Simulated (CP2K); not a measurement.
# Core excitations of 4-aminopyridine

Where do the core excitations of 4-aminopyridine lie (N K edge), and which settings decide that?

Calculated with CP2K 2026.2; linear-response TDDFT with core-valence separation, all-electron GAPW.

Report form: the programs' logs are mostly left out.

### 1. The structure

Bond lengths: N1–C2 1.400 Å, C2–C3 1.392 Å, C3–C4 1.387 Å, C4–N5 1.349 Å, N5–C6 1.349 Å, C2–C7 1.392 Å, C6–C7 1.387 Å, N1–H8 1.015 Å, N1–H9 1.015 Å, C3–H10 1.084 Å, C4–H11 1.086 Å, C6–H12 1.086 Å, C7–H13 1.084 Å. Angles: N1–C2–C3 120.4°, N1–C2–C7 120.4°, C3–C2–C7 118.2°, C2–N1–H8 114.1°, C2–N1–H9 114.1°, H8–N1–H9 112.2°, C2–C3–C4 118.8°, C2–C3–H10 121.4°, C4–C3–H10 119.9°, C3–C4–N5 123.9°, C3–C4–H11 120.9°, N5–C4–H11 115.2°, C4–N5–C6 116.3°, N5–C6–C7 123.9°.

### 2. Geometry

The start structure is a rough guess, built from the bonding pattern.

Input file run.inp:

```
&GLOBAL
  PROJECT mol
  RUN_TYPE GEO_OPT
  PRINT_LEVEL LOW
  PREFERRED_DIAG_LIBRARY SCALAPACK
&END GLOBAL
&MOTION
  &GEO_OPT
    OPTIMIZER BFGS
    MAX_ITER 60
    MAX_FORCE 6.0E-4
    MAX_DR 6.0E-3
    RMS_DR 3.0E-3
  &END GEO_OPT
&END MOTION
&FORCE_EVAL
  &DFT
    BASIS_SET_FILE_NAME BASIS_MOLOPT_UZH
    POTENTIAL_FILE_NAME POTENTIAL_UZH
    CHARGE 0
    &MGRID
      CUTOFF 320
      REL_CUTOFF 40
    &END MGRID
    &SCF
      EPS_SCF 1.0E-6
      MAX_SCF 60
    &END SCF
    &XC
      &XC_FUNCTIONAL PBE
      &END XC_FUNCTIONAL
    &END XC
  &END DFT
  &SUBSYS
    &CELL
      ABC 12 12 12
      PERIODIC XYZ
    &END CELL
    &TOPOLOGY
      &CENTER_COORDINATES
      &END CENTER_COORDINATES
    &END TOPOLOGY
    &COORD
      N     2.050600   -0.243400    0.387700
      C     0.696300   -0.054000    0.086700
      C    -0.016600    0.990200    0.669500
      C    -1.381700    1.075200    0.441200
      N    -2.078700    0.181200   -0.290200
      C    -1.378200   -0.857400   -0.790800
      C    -0.012900   -1.024900   -0.615100
      H     2.550800   -0.809400   -0.290800
      H     2.548200    0.612000    0.615300
      H     0.473200    1.729500    1.292100
      H    -1.968600    1.885300    0.864000
      H    -1.962200   -1.584200   -1.347700
      H     0.479900   -1.900100   -1.021700
    &END COORD
    &KIND N
      BASIS_SET TZV2P-MOLOPT-PBE-GTH-q5
      POTENTIAL GTH-PBE-q5
    &END KIND
    &KIND C
      BASIS_SET TZV2P-MOLOPT-PBE-GTH-q4
      POTENTIAL GTH-PBE-q4
    &END KIND
    &KIND H
      BASIS_SET TZV2P-MOLOPT-PBE-GTH-q1
      POTENTIAL GTH-PBE-q1
    &END KIND
  &END SUBSYS
&END FORCE_EVAL
```

Started as:

```console
OMP_NUM_THREADS=2 cp2k.psmp -i run.inp -o run.out
```

It took 5.1 min on 2 threads of Arm Neoverse N1, shared host; peak memory 0.99 GiB; 8.8 min of CPU time.

The optimisation converged. Bond lengths (Å): N1–C2 1.385, C2–C3 1.408, C2–C7 1.408, C3–C4 1.393, C4–N5 1.348, N5–C6 1.348, C6–C7 1.393, N–H 1.014, C–H 1.091 to 1.094.

### 3. N K edge, PBEh(45%), aug-cc-pVDZ

One atom of each bonding pattern is excited: N1 (bonded to C and 2 H) and N5 (bonded to 2 C).

Input file run.inp:

```
&GLOBAL
  PROJECT mol
  RUN_TYPE ENERGY
  PRINT_LEVEL LOW
  PREFERRED_DIAG_LIBRARY SCALAPACK
&END GLOBAL
&FORCE_EVAL
  &DFT
    BASIS_SET_FILE_NAME EMSL_BASIS_SETS
    POTENTIAL_FILE_NAME POTENTIAL
    AUTO_BASIS RI_XAS MEDIUM
    CHARGE 0
    &MGRID
      CUTOFF 300
      REL_CUTOFF 50
      NGRIDS 5
    &END MGRID
    &QS
      METHOD GAPW
    &END QS
    &POISSON
      PERIODIC NONE
      PSOLVER WAVELET
    &END POISSON
    &SCF
      SCF_GUESS ATOMIC
      EPS_SCF 1.0E-07
      MAX_SCF 60
    &END SCF
    &XC
      &XC_FUNCTIONAL
        &HYB_GGA_XC_PBEH
          _BETA 0.45
        &END HYB_GGA_XC_PBEH
      &END XC_FUNCTIONAL
      &HF
        FRACTION 0.45
        &MEMORY
          MAX_MEMORY 6000
        &END MEMORY
      &END HF
    &END XC
    &XAS_TDP
      &DONOR_STATES
        DEFINE_EXCITED BY_INDEX
        ATOM_LIST 1 5
        STATE_TYPES 1s 1s
        N_SEARCH 7
        LOCALIZE
      &END DONOR_STATES
      TAMM_DANCOFF T
      N_EXCITED 30
      GRID N 150 200
      &KERNEL
        RI_REGION 3
        &XC_FUNCTIONAL
          &HYB_GGA_XC_PBEH
            _BETA 0.45
          &END HYB_GGA_XC_PBEH
        &END XC_FUNCTIONAL
        &EXACT_EXCHANGE
          FRACTION 0.45
        &END EXACT_EXCHANGE
      &END KERNEL
    &END XAS_TDP
    &LOCALIZE
    &END LOCALIZE
  &END DFT
  &SUBSYS
    &CELL
      ABC 13 13 13
      PERIODIC NONE
    &END CELL
    &TOPOLOGY
      &CENTER_COORDINATES
      &END CENTER_COORDINATES
    &END TOPOLOGY
    &COORD
      N     2.060736   -0.231934    0.359530
      C     0.705198   -0.078568    0.122194
      C    -0.021172    0.998838    0.664312
      C    -1.394937    1.068990    0.445229
      N    -2.107130    0.170273   -0.262718
      C    -1.397236   -0.852613   -0.779104
      C    -0.023843   -1.024928   -0.622888
      H     2.575136   -0.842530   -0.265947
      H     2.576935    0.591743    0.649014
      H     0.480652    1.767724    1.253320
      H    -1.963870    1.902451    0.866148
      H    -1.967032   -1.585331   -1.357225
      H     0.476562   -1.884115   -1.071863
    &END COORD
    &KIND N
      BASIS_SET aug-cc-pVDZ
      POTENTIAL ALL
    &END KIND
    &KIND C
      BASIS_SET aug-cc-pVDZ
      POTENTIAL ALL
    &END KIND
    &KIND H
      BASIS_SET aug-cc-pVDZ
      POTENTIAL ALL
    &END KIND
  &END SUBSYS
&END FORCE_EVAL
```

Elapsed: 2.5 min, on 2 threads; peak memory 2.3 GiB.

215 basis functions. The leading line of an atom is its first one with 35 % of the strongest within 2.5 eV of its lowest line over the strength cut. The first lines with a strength over 0.0015, states within 0.01 eV together:

| atom | energy (eV) | states | strength, one atom |
| --- | --- | --- | --- |
| N1 (bonded to C and 2 H) | 398.14 | 1 | 0.0071 |
|  | 398.32 | 1 | 0.0133 |
|  | 398.96 | 1 | 0.0225 |
|  | 399.40 | 1 | 0.0035 |
|  | 400.71 | 1 | 0.0105 |
|  | 400.73 | 1 | 0.0043 |
|  | 400.96 | 1 | 0.0054 |
| N5 (bonded to 2 C) | 395.16 | 1 | 0.0494 |
|  | 400.74 | 1 | 0.0038 |
|  | 401.43 | 1 | 0.0021 |
|  | 401.67 | 1 | 0.0018 |
|  | 401.96 | 1 | 0.0020 |
|  | 402.02 | 1 | 0.0016 |
|  | 402.07 | 1 | 0.0041 |

On this uncorrected scale the thresholds (GW2X ionisation energy less its shift, from the run below) lie at N1 401.1 and N5 400.1 eV; lines above them are discretised continuum.

Broadened with Gaussians of full width 0.5 eV, alike atoms added (oscillator strength per eV; rows of zeros left out):

| E (eV) | sum | N1 | N5 |
| --- | --- | --- | --- |
| 394.50 | 0.001 | 0.000 | 0.001 |
| 394.75 | 0.015 | 0.000 | 0.015 |
| 395.00 | 0.071 | 0.000 | 0.071 |
| 395.25 | 0.084 | 0.000 | 0.084 |
| 395.50 | 0.025 | 0.000 | 0.025 |
| 395.75 | 0.002 | 0.000 | 0.002 |
| 397.75 | 0.003 | 0.003 | 0.000 |
| 398.00 | 0.019 | 0.019 | 0.000 |
| 398.25 | 0.035 | 0.035 | 0.000 |
| 398.50 | 0.025 | 0.025 | 0.000 |
| 398.75 | 0.030 | 0.029 | 0.000 |
| 399.00 | 0.044 | 0.043 | 0.001 |
| 399.25 | 0.023 | 0.022 | 0.002 |
| 399.50 | 0.008 | 0.008 | 0.001 |
| 399.75 | 0.004 | 0.002 | 0.002 |
| 400.00 | 0.004 | 0.001 | 0.003 |
| 400.25 | 0.006 | 0.004 | 0.002 |
| 400.50 | 0.023 | 0.018 | 0.005 |
| 400.75 | 0.044 | 0.035 | 0.009 |
| 401.00 | 0.033 | 0.027 | 0.005 |
| 401.25 | 0.020 | 0.016 | 0.004 |
| 401.50 | 0.018 | 0.011 | 0.007 |
| 401.75 | 0.021 | 0.007 | 0.014 |
| 402.00 | 0.039 | 0.011 | 0.028 |
| 402.25 | 0.039 | 0.012 | 0.026 |
| 402.50 | 0.021 | 0.008 | 0.013 |
| 402.75 | 0.014 | 0.010 | 0.004 |
| 403.00 | 0.014 | 0.011 | 0.003 |
| 403.25 | 0.022 | 0.012 | 0.010 |
| 403.50 | 0.052 | 0.023 | 0.029 |
| 403.75 | 0.085 | 0.040 | 0.045 |

### 4. GW2X correction, N K edge

Changed: GW2X switched on. The orbitals of the earlier run with this functional and basis are copied in, so most of the SCF is skipped.

Edit run.inp of step 3 so:

```diff
@@ -25,3 +25,3 @@
     &SCF
-      SCF_GUESS ATOMIC
+      SCF_GUESS RESTART
       EPS_SCF 1.0E-07
@@ -64,2 +64,4 @@
       &END KERNEL
+      &GW2X
+      &END GW2X
     &END XAS_TDP
```

It took 57 s on 2 threads; peak memory 2.5 GiB; 1.7 min of CPU time.

The closing ENERGY line (-301.755 Ha) differs from the SCF total energy (-303.356 Ha); it is printed after the GW2X step and isn't used here.

Against PBEh(45%) in aug-cc-pVDZ, the leading lines move by +5.35 eV (N1, to 403.67) and +4.69 eV (N5, to 399.85).

| atom | GW2X shift (eV) | core ionisation energy (eV) | leading line (eV) | term value (eV) |
| --- | --- | --- | --- | --- |
| N1 | 5.35 | 406.49 | 403.67 | 2.82 |
| N5 | 4.69 | 404.79 | 399.85 | 4.94 |

### 5. Another functional, N K edge

Changed: functional from PBEh(45%) to PBE.

Edit run.inp of step 3 so:

```diff
@@ -31,12 +31,5 @@
       &XC_FUNCTIONAL
-        &HYB_GGA_XC_PBEH
-          _BETA 0.45
-        &END HYB_GGA_XC_PBEH
+        &PBE
+        &END PBE
       &END XC_FUNCTIONAL
-      &HF
-        FRACTION 0.45
-        &MEMORY
-          MAX_MEMORY 6000
-        &END MEMORY
-      &END HF
     &END XC
@@ -56,9 +49,5 @@
         &XC_FUNCTIONAL
-          &HYB_GGA_XC_PBEH
-            _BETA 0.45
-          &END HYB_GGA_XC_PBEH
+          &PBE
+          &END PBE
         &END XC_FUNCTIONAL
-        &EXACT_EXCHANGE
-          FRACTION 0.45
-        &END EXACT_EXCHANGE
       &END KERNEL
```

Wall time 84 s (2 threads); peak memory 1.2 GiB; 2.3 min of CPU time.

Against PBEh(45%) in aug-cc-pVDZ, the leading line moves by -15.68 eV, to 379.48 eV; the strength of N5's goes from 0.0494 to 0.0155, so the two may not be the same state. For N1 the rule picks another line of the list in the two runs, so no shift is given. The next line of N5 over the strength cut lies 0.24 eV higher, against 5.58.

### 6. Another basis, N K edge

Changed: basis from aug-cc-pVDZ to aug-pc-1.

Edit run.inp of step 3 so:

```diff
@@ -93,3 +93,3 @@
     &KIND N
-      BASIS_SET aug-cc-pVDZ
+      BASIS_SET aug-pc-1
       POTENTIAL ALL
@@ -97,3 +97,3 @@
     &KIND C
-      BASIS_SET aug-cc-pVDZ
+      BASIS_SET aug-pc-1
       POTENTIAL ALL
@@ -101,3 +101,3 @@
     &KIND H
-      BASIS_SET aug-cc-pVDZ
+      BASIS_SET aug-pc-1
       POTENTIAL ALL
```

Wall time 2.4 min (2 threads); peak memory 2.3 GiB.

Against PBEh(45%) in aug-cc-pVDZ, the leading lines move by -0.41 eV (N1, to 397.91) and -0.42 eV (N5, to 394.74).

| atom | energy (eV) | states | strength, one atom |
| --- | --- | --- | --- |
| N1 (bonded to C and 2 H) | 397.74 | 1 | 0.0074 |
|  | 397.91 | 1 | 0.0138 |
|  | 398.55 | 1 | 0.0231 |
|  | 399.01 | 1 | 0.0035 |
| N5 (bonded to 2 C) | 394.74 | 1 | 0.0515 |
|  | 400.10 | 1 | 0.0026 |
|  | 400.61 | 1 | 0.0016 |
|  | 401.11 | 1 | 0.0027 |

### 7. Another input, N K edge

In this try the input is made faulty on purpose, to show what that does.

Edit run.inp of step 3 so:

```diff
@@ -13,3 +13,3 @@
     &MGRID
-      CUTOFF 300
+      CUTOFF 60
       REL_CUTOFF 50
```

Elapsed: 1.7 min, on 2 threads; peak memory 1.7 GiB; 3.2 min of CPU time.

The input has a fault: the plane-wave cutoff is far too low. Against PBEh(45%) in aug-cc-pVDZ, the leading line moves by +1.39 eV, to 396.55 eV. For N1 the rule picks another line of the list in the two runs, so no shift is given. The next line of N5 over the strength cut lies 5.67 eV higher, against 5.58.

| atom | energy (eV) | states | strength, one atom |
| --- | --- | --- | --- |
| N1 (bonded to C and 2 H) | 411.99 | 1 | 0.0076 |
|  | 412.32 | 1 | 0.0122 |
|  | 412.63 | 1 | 0.0202 |
|  | 413.05 | 1 | 0.0076 |
| N5 (bonded to 2 C) | 396.55 | 1 | 0.0507 |
|  | 402.22 | 1 | 0.0019 |
|  | 402.24 | 1 | 0.0018 |
|  | 402.89 | 1 | 0.0027 |

### 8. The N K edge level by level

| level | exact exchange (%) | N1 (eV) | N5 (eV) |
| --- | --- | --- | --- |
| PBE | 0 | 380.66 | 379.48 |
| PBEh(45%) | 45 | 398.32* | 395.16 |
| PBEh(45%) + GW2X | 45 | 403.67* | 399.85 |

Leading lines; a star marks one with a weaker line over the strength cut below it.

### 9. What came out

```
N 1s ionisation energy, PBEh(45%) + GW2X  : N1 406.49 and N5 404.79 eV
N K edge, leading lines, PBEh(45%) + GW2X : N1 403.67 eV and N5 399.85 eV
```

**Reading.** At PBEh(45%) + GW2X the leading lines run from N5 (bonded to 2 C) to N1 (bonded to C and 2 H) over 3.82 eV. Lines are vertical, at one geometry, with no vibrational structure. GW2X ionisation energies and lines can be off by 1 to 2 eV either way, and a good line position may hide errors that cancel. These values hold no scalar relativity, about 0.2 eV for N 1s. Rydberg lines, and the discretised continuum above threshold, depend on the basis and the box.

[Logs are printed without paths, hosts, clocks, repeated set-up lines and the standing remarks that a program may print on its own settings, such as how far it seeks lower states.]

[Hosts, paths, dates, database ids (printed as entryN), source tags and the programs' standing remarks are cut or masked in the printed files.]
